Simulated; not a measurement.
## LiSc (hypothetical, Pm-3m): thermal expansion from first principles

How much does LiSc (hypothetical) expand with temperature? The crystal structure is hypothetical: it was made by swapping elements on a known structure type.

Program: an electronic-structure code. Level of theory: DFT PBEsol, scalar-relativistic, plane waves, PAW. Results are calculated unless marked as measured.

**1. The starting structure**

The structure is cubic, space group Pm-3m (No. 221). Conventional cell: a = 3.231 Å, b = 3.231 Å, c = 3.231 Å, α = 90.00°, β = 90.00°, γ = 90.00°. Nearest to Sc lie 8 Li at 2.80 Å. Li has 8 Sc at 2.80 Å nearest. Farther neighbours are not listed.

**2. A first coarse run**

Before spending time, one coarse run tells the gap and the pressure of the starting cell.

File input.yaml:

```yaml
crystal:
  lattice:
    - [3.23133, 0.0, 0.0]
    - [0.0, 3.23133, 0.0]
    - [0.0, 0.0, 3.23133]
  atoms:
    - { symbol: Sc, position: [0.5, 0.5, 0.5] }
    - { symbol: Li, position: [0.0, 0.0, 0.0] }
kpoints:
  mp_grid: { grid: [6, 6, 6] }
hamiltonian:
  xc: pbesol
scf:
  occupations: { method: gaussian, width: 0.1 }
output:
  forces: true
  stress: true
  eigenvalues: true
```

Started as:

```bash
dft run input.yaml --threads 4 --pin off --max-ram 8192MiB --backend cpu --events-out ev --progress --plain --runs-dir out
```

Numbers of over 12 decimals in the logs are rounded to 6 here.

What it wrote:

```text
Engine: dft, aarch64-unknown-linux-gnu
Pseudopotentials: kind: paw
Pseudopotential: Sc, paw, valence charge 11, recommended cutoff 420 eV (normal), Sc.paw
Pseudopotential: Li, paw, valence charge 3, recommended cutoff 420 eV (normal), Li.paw
Functional definition: PBEsol
  exchange = pbesol_x
  correlation = pbesol_c
Crystal: 2 atoms, lattice volume = 33.740 Å³
Basis set: ecut = 420 eV, 691 PW (Γ), exchange–correlation on 48×48×48 points (8 copies of the dense FFT grid, shifted against one another)
Bands: 11, of which v1, the nominal top of the filled ones, is band 7 counted from 1 (6 counted from 0)
Symmetry: 48 space group operations
Space group: Pm-3m (ITA 221), of the structure as read, at distance tolerance 3.2e-5 Å
k-points: 20 of 216
Non-local potential: Sc, projectors of the file, l = 0: 3, l = 1: 2, l = 2: 3, l = 3: 1
Non-local potential: Li, projectors of the file, l = 0: 3, l = 1: 2, l = 2: 1
PAW form: soft (Blöchl's): semilocal exchange-correlation on the pseudo side does not see the compensation charge
PAW frozen core: Sc, regenerated for the run's functional, and the local potential with it (the file was generated under x = pbe(κ = 0.804, μ = 0.219515), c = pbe(β = 0.066725))
PAW one-centre angular grid: Sc, 590 points (default); XC on 64 Gauss nodes
PAW one-centre angular grid: Li, 110 points (default); XC on 64 Gauss nodes
Initial density: superposition of atomic densities (neutral atoms: chi_scale 0, normalization atom), corrected by the library's trained network
Initial wavefunctions: pseudopotential atomic-orbital guess
Functional: x = pbesol(κ = 0.804, μ = 0.123457), c = pbesol(β = 0.046)
SCF iter   1: F=—  HF=-2313.690487 eV  |F-HF|=—  |Δ(HF+E_count)|=         —  Δρ=4.24e-3  dr2=5.92e-3  ethr=1.77e-3  ⟨swp⟩=4.1  Hψ=1070  notcnv=0
preconditioner: auto → none  [metal: Δε(μ)=0.074 eV  Ē_g=3.209 eV  σ=0.100 eV  W_gap=0.40  n_scr=6 (ndim 8)  ℏωp=12.8 eV  f_vac=0.000  D(μ)=2.33/eV (n_scr^D=26)  sad-step TF]
SCF iter   2: F=—  HF=-2313.688073 eV  |F-HF|=—  |Δ(HF+E_count)|=   2.41e-3  Δρ=1.52e-3  dr2=6.26e-4  ethr=4.23e-5  ⟨swp⟩=2.4  Hψ=482  notcnv=0
SCF iter   3: F=—  HF=-2313.687839 eV  |F-HF|=—  |Δ(HF+E_count)|=   2.34e-4  Δρ=3.61e-4  dr2=3.13e-5  ethr=4.47e-6  ⟨swp⟩=2.1  Hψ=335  notcnv=0
SCF iter   4: F=—  HF=-2313.687856 eV  |F-HF|=—  |Δ(HF+E_count)|=   1.69e-5  Δρ=9.57e-5  dr2=3.94e-6  ethr=2.23e-7  ⟨swp⟩=2.7  Hψ=336  notcnv=0
iter 5 did not close the SCF: its close was put off for the readings that it lacked (scf_convergence_deferred on its scf_iter line)
SCF iter   5: F=-2313.687856 eV  HF=-2313.687856 eV  |F-HF|=5.69e-9  |Δ(HF+E_count)|=   7.23e-7  Δρ=1.12e-5  dr2=4.01e-8  ethr=2.81e-8  ⟨swp⟩=2.6  Hψ=338  notcnv=0
SCF iter   6: F=-2313.687856 eV  HF=-2313.687856 eV  |F-HF|=5.41e-11  |Δ(HF+E_count)|=   9.59e-9  Δρ=1.13e-6  dr2=1.96e-10  ethr=2.86e-10  ⟨swp⟩=2.0  Hψ=672  notcnv=0
SCF 1 converged in 6 iterations: F = -2313.687856 eV  dr2 = 1.96e-10
  greatest PAW one-centre occupation: 1.000 electrons in one spin orbital (limit 2), on the Li atom at site 1 (counted from 0), in its partial waves of l = 0
SCF converged after 6 iterations
Free energy (F): -2313.687856 eV
Harris-Foulkes:  -2313.687856 eV  (|F-HF|=5.41e-11)
Internal energy: -2313.675952 eV  (E = F + TS)
E sigma→0 (E₀):  -2313.681904 eV
Entropy (-TS):   -0.011903 eV (-5.952 meV/atom)
Fermi energy:    7.889679 eV
--- Per-component energies (eV) ---
  E_band       = -248.788216
  E_kinetic    = 285.316036
  E_local      = -975.004998  (includes V_loc(G=0)·N_el)
  E_nonlocal   = 52.327148
  E_hartree    = 329.629988
  E_xc         = -114.321410
  E_vxc        = -142.816978  (∫ρ·V_xc dr)
  E_paw        = -951.979083  (= ΣΔE_a)
  E_vpaw       = -127.869460  (= ΣTr[D̂ρ^β])
  E_aug_tail   = 0.000020  (compensation charges beyond the density's cutoff)
  E_ewald      = -939.772679
  E_core_change = 0.129025  (= ΣΔE_core)
  E_smearing   = -0.011903  (= −TS)
  E_closure    = -0.000000  (closes the sum)
  Σ components = -2313.687856   (vs F -2313.687856, Δ=0.00e0)
--- Forces (eV/Å), atoms counted from 1 ---
  atom   1  Sc     0.00000000    -0.00000000    -0.00000000
  atom   2  Li    -0.00000000    -0.00000000     0.00000000
  max |Σ_I F_I| component: 8.30e-30 eV/Å
--- Stress (GPa, compression-positive) ---
       10.557697       0.000000       0.000000
        0.000000      10.557697       0.000000
        0.000000       0.000000      10.557697
  P = ⅓ Tr σ = 10.5577 GPa (105.577 kbar)
--- Band table (eV; the first three rows and the last of 20) ---
  k-point 0: bands = [... 3 lower, -19.8871, -19.8871, 3.0802, 7.8182, 7.8182, 11.2174, 11.2174, 11.2174]
  k-point 1: bands = [... 3 lower, -19.8815, -19.8815, 3.4549, 7.8402, 7.9570, 10.6958, 10.6958, 11.2509]
  k-point 2: bands = [... 3 lower, -19.8702, -19.8702, 4.3836, 7.5873, 8.2606, 9.9542, 9.9542, 11.3191]
  k-point 19: bands = [... 3 lower, -20.0724, -20.0724, 6.8821, 6.8821, 6.8821, 12.1146, 12.1146, 13.4087]
```

Wall time 0.35 s (4 threads of Arm Neoverse V1, shared host); peak memory 0.28 GiB.

Numbers from this step:

- pressure: 10.56 GPa
- volume per atom: 16.87 Å³
- gap on the k-mesh: 0 eV

The start is under 11 GPa at this level and looks like a metal on this mesh.

**3. A loose first relaxation**

The start is far from rest, so a relaxation with loose thresholds first brings it near the minimum.

Edit input.yaml of step 2 so:

```diff
@@ -18 +18,6 @@
   eigenvalues: true
+relax:
+  adjacent_minimum: "off"
+  f_tol: 0.05
+  max_steps: 80
+  cell: { stress_tol: 0.5 }
```

What it wrote:

```text
[...]
Crystal: 2 atoms, lattice volume = 33.740 Å³
Basis set: ecut = 420 eV, 691 PW (Γ), exchange–correlation on 48×48×48 points (8 copies of the dense FFT grid, shifted against one another)
Bands: 11, of which v1, the nominal top of the filled ones, is band 7 counted from 1 (6 counted from 0)
Symmetry: 48 space group operations
[...]
k-points: 20 of 216
[...]
SCF iter   1: F=—  HF=-2313.690487 eV  |F-HF|=—  |Δ(HF+E_count)|=         —  Δρ=4.24e-3  dr2=5.92e-3  ethr=1.77e-3  ⟨swp⟩=4.1  Hψ=1070  notcnv=0
[...]
SCF iter   6: F=-2313.687856 eV  HF=-2313.687856 eV  |F-HF|=5.41e-11  |Δ(HF+E_count)|=   9.59e-9  Δρ=1.13e-6  dr2=1.96e-10  ethr=2.86e-10  ⟨swp⟩=2.0  Hψ=672  notcnv=0
SCF 1 converged in 6 iterations: F = -2313.687856 eV  dr2 = 1.96e-10
[...]
relax step   1: F+E_penalty+E_count = -2313.68785565 eV  Δ(F+E_penalty+E_count) = +0.000e0 eV  max|allowed force component| = 2.104e-30 eV/Å  Δτ_max = 0.0000 Å  P = +10.558 GPa  Ω = 33.740 Å³  (6 SCF iters, dr2 threshold 1.00e-7 eV, accepted)
Crystal: 2 atoms, lattice volume = 38.919 Å³
Basis set: ecut = 420 eV, 751 PW (Γ), exchange–correlation on 48×48×48 points (8 copies of the dense FFT grid, shifted against one another)
[...]
iter 1 solved again at ethr=6.02e-5 eV; its pass at ethr=3.10e-3 eV (dr2=8.43e-3 eV) is discarded
[...]
SCF iter   5: F=-2313.881002 eV  HF=-2313.881002 eV  |F-HF|=7.99e-10  |Δ(HF+E_count)|=   1.30e-6  Δρ=5.90e-6  dr2=9.45e-9  ethr=1.43e-9  ⟨swp⟩=5.0  Hψ=1038  notcnv=0
SCF 2 converged in 5 iterations: F = -2313.881002 eV  dr2 = 9.45e-9
relax step   2: F+E_penalty+E_count = -2313.88100179 eV  Δ(F+E_penalty+E_count) = -1.931e-1 eV  max|allowed force component| = 2.638e-30 eV/Å  Δτ_max = 0.0000 Å  P = +2.246 GPa  Ω = 38.919 Å³  energy of the carried Pulay correction = -3.188e-4 eV  (5 SCF iters, dr2 threshold 2.00e-7 eV, accepted)
Crystal: 2 atoms, lattice volume = 40.601 Å³
[...]
SCF iter   5: F=-2313.894781 eV  HF=-2313.894781 eV  |F-HF|=6.08e-10  |Δ(HF+E_count)|=   8.35e-8  Δρ=2.30e-6  dr2=1.47e-9  ethr=9.01e-10  ⟨swp⟩=2.5  Hψ=713  notcnv=0
SCF 3 converged in 5 iterations: F = -2313.894781 eV  dr2 = 1.47e-9
relax step   3: F+E_penalty+E_count = -2313.89478124 eV  Δ(F+E_penalty+E_count) = -1.378e-2 eV  max|allowed force component| = 4.717e-30 eV/Å  Δτ_max = 0.0000 Å  P = +0.452 GPa  Ω = 40.601 Å³  energy of the carried Pulay correction = -4.076e-4 eV  (5 SCF iters, dr2 threshold 2.00e-7 eV, accepted)
[...]
SCF iter   4: F=-2313.895076 eV  HF=-2313.895076 eV  |F-HF|=5.31e-10  |Δ(HF+E_count)|=   1.73e-6  Δρ=1.69e-6  dr2=5.06e-10  ethr=1.43e-11  ⟨swp⟩=2.8  Hψ=823  notcnv=0
SCF 4 converged in 4 iterations: F = -2313.895076 eV  dr2 = 5.06e-10
relax step   4: F+E_penalty+E_count = -2313.89507565 eV  Δ(F+E_penalty+E_count) = -2.944e-4 eV  max|allowed force component| = 5.797e-30 eV/Å  Δτ_max = 0.0000 Å  P = +0.453 GPa  Ω = 40.601 Å³  stress off target by 4.53e-1 GPa  SCF on the basis re-selected at this cell (its energy is not comparable with the rows above)  (4 SCF iters)
basis re-selected at this cell: Δ(F+E_penalty+E_count) = -2.944e-4 eV, ΔP = +0.002 GPa vs the last step (what re-selecting the basis moved, of the pressure what is left beyond the Pulay correction that the steps carried, after the strain that the cell walked since its last selection, with what the two solves' SCF thresholds leave and, on support functions, any second-order correction that the steps lacked; it is no m [...]
SCF converged after 4 iterations
Free energy (F): -2313.895076 eV
[...]
Internal energy: -2313.880784 eV  (E = F + TS)
E sigma→0 (E₀):  -2313.887930 eV
Entropy (-TS):   -0.014292 eV (-7.146 meV/atom)
Fermi energy:    6.225427 eV
[...]
--- Stress (GPa, compression-positive) ---
        0.453480       0.000000       0.000000
        0.000000       0.453480      -0.000000
        0.000000      -0.000000       0.453480
  P = ⅓ Tr σ = 0.4535 GPa (4.535 kbar)
--- Band table (eV; the first three rows and the last of 20) ---
  k-point 0: bands = [... 3 lower, -22.0726, -22.0726, 1.6259, 6.2212, 6.2212, 8.8841, 8.8841, 8.8841]
  k-point 1: bands = [... 3 lower, -22.0698, -22.0698, 1.9625, 6.2018, 6.3313, 8.4976, 8.4976, 8.9094]
  k-point 2: bands = [... 3 lower, -22.0641, -22.0641, 2.8433, 5.8170, 6.5692, 7.9271, 7.9271, 8.9607]
  k-point 19: bands = [... 3 lower, -22.1717, -22.1717, 5.4813, 5.4813, 5.4813, 9.5841, 9.5841, 10.6948]
--- Relaxed structure (3 steps of the walk, 3 accepted, 1 SCFs on fresh bases) ---
  F+E_penalty+E_count = -2313.89507565 eV   max|allowed force component| = 5.797e-30 eV/Å   (the final SCF, on the basis selected at the relaxed cell)
  cell:  # Å, volume = 40.6007 Å³
    - [3.436987, 0, 0]
    - [0, 3.436987, 0]
    - [0, 0.0, 3.436987]
  atoms:
    - { symbol: Sc, position: [0.5, 0.5, 0.5] }
    - { symbol: Li, position: [0, 0, 0] }
```

It took 1.2 s on 4 threads; peak memory 0.3 GiB; 3.4 s of CPU time.

Step by step:

| step | energy less that of the first step (eV) | largest force component (eV/Å) | pressure (GPa) | volume (Å³) |
| --- | --- | --- | --- | --- |
| 1 | 0.0000 | 0.0000 | 10.56 | 33.74 |
| 2 | -0.1931 | 0.0000 | 2.25 | 38.92 |
| 3 | -0.2069 | 0.0000 | 0.45 | 40.60 |
| 4* | -0.2072 | 0.0000 | 0.45 | 40.60 |

Relaxation steps marked * repeat the geometry before them on a plane-wave basis chosen anew for their cell, so energy and pressure can jump there.

Forces are held to the 48 operations that the run works with; a distortion that breaks them can't arise in this run.

| conventional cell, symmetrised | before | after | change |
| --- | --- | --- | --- |
| a (Å) | 3.231 | 3.437 | +6.4 % |
| b (Å) | 3.231 | 3.437 | +6.4 % |
| c (Å) | 3.231 | 3.437 | +6.4 % |
| volume (Å³/atom) | 16.87 | 20.30 | +20.3 % |

The relaxed structure:

```cif
data_structure
_symmetry_space_group_name_H-M 'P 1'
_symmetry_Int_Tables_number 1
_cell_length_a 3.4370
_cell_length_b 3.4370
_cell_length_c 3.4370
_cell_angle_alpha 90.000
_cell_angle_beta 90.000
_cell_angle_gamma 90.000
_cell_volume 40.60
loop_
_atom_site_label
_atom_site_type_symbol
_atom_site_fract_x
_atom_site_fract_y
_atom_site_fract_z
_atom_site_occupancy
Sc1 Sc 0.50000 0.50000 0.50000 1
Li2 Li 0.00000 0.00000 0.00000 1
```

This step gave:

- pressure: 0.4535 GPa
- volume per atom: 20.30 Å³

The relaxation ends with a pressure of 0.45 GPa.

**4. Finding the static equilibrium**

Phonons are second derivatives about a minimum, so cell and atoms are relaxed first, inside the symmetry of the start.

File input.yaml:

```yaml
crystal:
  lattice:
    - [3.4369873525, 0.0, 0.0]
    - [0.0, 3.4369873525, 0.0]
    - [0.0, 0.0, 3.4369873525]
  atoms:
    - { symbol: Sc, position: [0.5, 0.5, 0.5] }
    - { symbol: Li, position: [0.0, 0.0, 0.0] }
kpoints:
  mp_grid: { grid: [12, 12, 12] }
hamiltonian:
  xc: pbesol
scf:
  occupations: { method: gaussian, width: 0.1 }
output:
  forces: true
  stress: true
  eigenvalues: true
  write_density: true
  write_potential: true
  elf: true
  volumetric_format: npy
relax:
  adjacent_minimum: "off"
  f_tol: 0.005
  max_steps: 80
  cell: { stress_tol: 0.05 }
```

What it wrote:

```text
[...]
Crystal: 2 atoms, lattice volume = 40.601 Å³
Basis set: ecut = 420 eV, 751 PW (Γ), exchange–correlation on 48×48×48 points (8 copies of the dense FFT grid, shifted against one another)
Bands: 11, of which v1, the nominal top of the filled ones, is band 7 counted from 1 (6 counted from 0)
Symmetry: 48 space group operations
[...]
k-points: 84 of 1728
[...]
SCF iter   1: F=—  HF=-2313.912310 eV  |F-HF|=—  |Δ(HF+E_count)|=         —  Δρ=3.98e-3  dr2=6.70e-3  ethr=1.77e-3  ⟨swp⟩=4.0  Hψ=4498  notcnv=0
[...]
SCF iter   6: F=-2313.909440 eV  HF=-2313.909440 eV  |F-HF|=3.52e-10  |Δ(HF+E_count)|=   1.35e-8  Δρ=1.75e-6  dr2=7.63e-10  ethr=7.14e-10  ⟨swp⟩=7.0  Hψ=5399  notcnv=0
SCF 1 converged in 6 iterations: F = -2313.909440 eV  dr2 = 7.63e-10
[...]
relax step   1: F+E_penalty+E_count = -2313.90944042 eV  Δ(F+E_penalty+E_count) = +0.000e0 eV  max|allowed force component| = 1.787e-29 eV/Å  Δτ_max = 0.0000 Å  P = +0.486 GPa  Ω = 40.601 Å³  (6 SCF iters, dr2 threshold 1.00e-7 eV, accepted)
Crystal: 2 atoms, lattice volume = 41.323 Å³
Basis set: ecut = 420 eV, 799 PW (Γ), exchange–correlation on 48×48×48 points (8 copies of the dense FFT grid, shifted against one another)
[...]
SCF iter   4: F=-2313.910059 eV  HF=-2313.910059 eV  |F-HF|=1.37e-8  |Δ(HF+E_count)|=   2.85e-7  Δρ=8.98e-6  dr2=2.62e-8  ethr=1.43e-9  ⟨swp⟩=5.0  Hψ=4982  notcnv=0
SCF 2 converged in 4 iterations: F = -2313.910059 eV  dr2 = 2.62e-8
relax step   2: F+E_penalty+E_count = -2313.91005860 eV  Δ(F+E_penalty+E_count) = -6.182e-4 eV  max|allowed force component| = 5.249e-30 eV/Å  Δτ_max = 0.0000 Å  P = -0.186 GPa  Ω = 41.323 Å³  energy of the carried Pulay correction = -3.845e-5 eV  (4 SCF iters, dr2 threshold 2.00e-7 eV, accepted)
Crystal: 2 atoms, lattice volume = 41.121 Å³
[...]
SCF iter   4: F=-2313.910189 eV  HF=-2313.910189 eV  |F-HF|=6.98e-10  |Δ(HF+E_count)|=   5.02e-9  Δρ=2.30e-6  dr2=1.83e-9  ethr=6.15e-10  ⟨swp⟩=7.0  Hψ=5240  notcnv=0
SCF 3 converged in 4 iterations: F = -2313.910189 eV  dr2 = 1.83e-9
relax step   3: F+E_penalty+E_count = -2313.91018865 eV  Δ(F+E_penalty+E_count) = -1.300e-4 eV  max|allowed force component| = 8.283e-30 eV/Å  Δτ_max = 0.0000 Å  P = -0.003 GPa  Ω = 41.121 Å³  energy of the carried Pulay correction = -2.780e-5 eV  (4 SCF iters, dr2 threshold 8.61e-8 eV, accepted)
[...]
SCF iter   4: F=-2313.910216 eV  HF=-2313.910216 eV  |F-HF|=5.23e-11  |Δ(HF+E_count)|=  8.60e-10  Δρ=3.42e-7  dr2=1.66e-11  ethr=1.00e-12  ⟨swp⟩=3.3  Hψ=4007  notcnv=0
SCF 4 converged in 4 iterations: F = -2313.910216 eV  dr2 = 1.66e-11
relax step   4: F+E_penalty+E_count = -2313.91021603 eV  Δ(F+E_penalty+E_count) = -2.738e-5 eV  max|allowed force component| = 2.952e-29 eV/Å  Δτ_max = 0.0000 Å  P = -0.004 GPa  Ω = 41.121 Å³  stress off target by 3.53e-3 GPa  SCF on the basis re-selected at this cell (its energy is not comparable with the rows above)  (4 SCF iters)
[...]
SCF converged after 4 iterations
Free energy (F): -2313.910216 eV
[...]
Internal energy: -2313.894551 eV  (E = F + TS)
E sigma→0 (E₀):  -2313.902383 eV
Entropy (-TS):   -0.015665 eV (-7.833 meV/atom)
Fermi energy:    6.114412 eV
[...]
--- Stress (GPa, compression-positive) ---
       -0.003529       0.000000      -0.000000
        0.000000      -0.003529      -0.000000
       -0.000000      -0.000000      -0.003529
  P = ⅓ Tr σ = -0.0035 GPa (-0.035 kbar)
--- Band table (eV; the first three rows and the last of 84) ---
  k-point 0: bands = [... 3 lower, -22.2389, -22.2389, 1.5374, 6.1044, 6.1044, 8.7151, 8.7151, 8.7151]
  k-point 1: bands = [... 3 lower, -22.2382, -22.2382, 1.6228, 6.1059, 6.1328, 8.6039, 8.6039, 8.7217]
  k-point 2: bands = [... 3 lower, -22.2363, -22.2363, 1.8714, 6.0852, 6.2123, 8.3389, 8.3389, 8.7398]
  k-point 83: bands = [... 3 lower, -22.3335, -22.3335, 5.3832, 5.3832, 5.3832, 9.4009, 9.4009, 10.5230]
--- Relaxed structure (3 steps of the walk, 3 accepted, 1 SCFs on fresh bases) ---
[...]
cell:  # Å, volume = 41.1207 Å³
    - [3.451599, 0, 0]
    - [0, 3.451599, 0]
    - [0, 0, 3.451599]
  atoms:
    - { symbol: Sc, position: [0.500000, 0.500000, 0.500000] }
    - { symbol: Li, position: [0, 0, 0] }
```

Elapsed: 2.8 s, on 4 threads; peak memory 0.37 GiB.

Relaxation path:

| step | energy less that of the first step (eV) | largest force component (eV/Å) | pressure (GPa) | volume (Å³) |
| --- | --- | --- | --- | --- |
| 1 | 0.0000 | 0.0000 | 0.49 | 40.60 |
| 2 | -0.0006 | 0.0000 | -0.19 | 41.32 |
| 3 | -0.0007 | 0.0000 | 0.00 | 41.12 |
| 4* | -0.0008 | 0.0000 | 0.00 | 41.12 |

Relaxation steps marked * repeat the geometry before them on a plane-wave basis chosen anew for their cell, so energy and pressure can jump there.

Forces are held to the 48 operations that the run works with; a distortion that breaks them can't arise in this run.

| conventional cell, symmetrised | before | after | change |
| --- | --- | --- | --- |
| a (Å) | 3.437 | 3.452 | +0.4 % |
| b (Å) | 3.437 | 3.452 | +0.4 % |
| c (Å) | 3.437 | 3.452 | +0.4 % |
| volume (Å³/atom) | 20.30 | 20.56 | +1.3 % |

Final coordinates:

```
Sc Li
1.0
     3.45160    0.00000    0.00000
     0.00000    3.45160    0.00000
     0.00000    0.00000    3.45160
Sc Li
1 1
Direct
  0.50000 0.50000 0.50000
  0.00000 0.00000 0.00000
```

Numbers from this step:

* pressure: -0.003529 GPa
* volume per atom: 20.56 Å³

Valence density in the ac plane at fractional y = 0.500, with atoms of Sc within 0.2 Å of it. It is the smooth field of the valence electrons, not physical close to the nuclei.

Ten even steps from '_' (0.1 e/Å³) to '@' (7.4 e/Å³), each cell a mean:
```
____________________________
____________________________
____________________________
____________......__________
__________::==++==::________
________..++%%@@##==..______
________::**@@@@@@++..______
________::++%%@@%%==..______
________..--++**++::________
__________..::::..__________
____________________________
____________________________
____________________________
____________________________
```
Columns run along a (3.5 Å), rows up along c (3.5 Å). Atoms in or near the plane, at fractional coordinates: Sc at (0.50, 0.50).

ELF in the ac plane at fractional y = 0.500, with atoms of Sc within 0.2 Å of it. It is the smooth field of the valence electrons, not physical close to the nuclei.

Values, 14 rows by 14 columns, each cell a mean:
```
0.75 0.73 0.68 0.57 0.42 0.28 0.20 0.17 0.21 0.30 0.46 0.61 0.69 0.74
0.72 0.68 0.58 0.40 0.22 0.13 0.09 0.08 0.09 0.14 0.26 0.45 0.61 0.69
0.65 0.58 0.41 0.21 0.11 0.11 0.15 0.18 0.14 0.11 0.13 0.25 0.45 0.61
0.54 0.42 0.23 0.11 0.18 0.39 0.54 0.59 0.52 0.35 0.15 0.13 0.26 0.46
0.40 0.27 0.12 0.14 0.44 0.69 0.72 0.69 0.72 0.66 0.35 0.11 0.14 0.30
0.30 0.18 0.08 0.21 0.61 0.71 0.51 0.36 0.56 0.72 0.52 0.14 0.09 0.21
0.25 0.15 0.07 0.26 0.66 0.65 0.27 0.07 0.36 0.69 0.59 0.18 0.08 0.17
0.28 0.17 0.08 0.22 0.63 0.70 0.45 0.27 0.51 0.72 0.54 0.15 0.09 0.20
0.37 0.25 0.11 0.15 0.48 0.70 0.70 0.65 0.71 0.69 0.39 0.11 0.13 0.28
0.50 0.38 0.19 0.11 0.24 0.48 0.63 0.66 0.61 0.44 0.18 0.11 0.22 0.42
0.63 0.55 0.36 0.17 0.11 0.15 0.22 0.26 0.21 0.14 0.11 0.21 0.40 0.57
0.71 0.67 0.56 0.36 0.19 0.11 0.08 0.07 0.08 0.12 0.23 0.41 0.58 0.68
0.75 0.73 0.67 0.55 0.38 0.25 0.17 0.15 0.18 0.27 0.42 0.58 0.68 0.73
0.77 0.75 0.71 0.63 0.50 0.37 0.28 0.25 0.30 0.40 0.54 0.65 0.72 0.75
```
Columns run along a (3.5 Å), rows up along c (3.5 Å). Atoms in or near the plane, at fractional coordinates: Sc at (0.50, 0.50).

Electrostatic potential energy in the ac plane at fractional y = 0.500, with atoms of Sc within 0.2 Å of it. With pseudopotentials it is smooth inside the atoms' cores, unlike the true potential.

Ten even steps from '0' (-60 eV) to '9' (9 eV), each cell a mean:
```
99999999999999
99999999999999
99999887889999
99988765678999
99986532357899
99975200036899
99875100025799
99875200036899
99986421257899
99987655568999
99998877788999
99999988999999
99999999999999
99999999999999
```
Columns run along a (3.5 Å; values clipped at the 3rd and 97th percentile), rows up along c (3.5 Å). Atoms in or near the plane, at fractional coordinates: Sc at (0.50, 0.50).

The relaxation ends with a pressure of 0.00 GPa.

(Part 1 of 3 ends here.)

[Logs are printed without paths, hosts, clocks, repeated set-up lines and the standing remarks that a program may print on its own settings, such as how far it seeks lower states.]

[Hosts, paths, dates, database ids (printed as entryN), source tags and the programs' standing remarks are cut or masked in the printed files.]

[A step with changed settings may run another functional than the one named; its input shows which.]
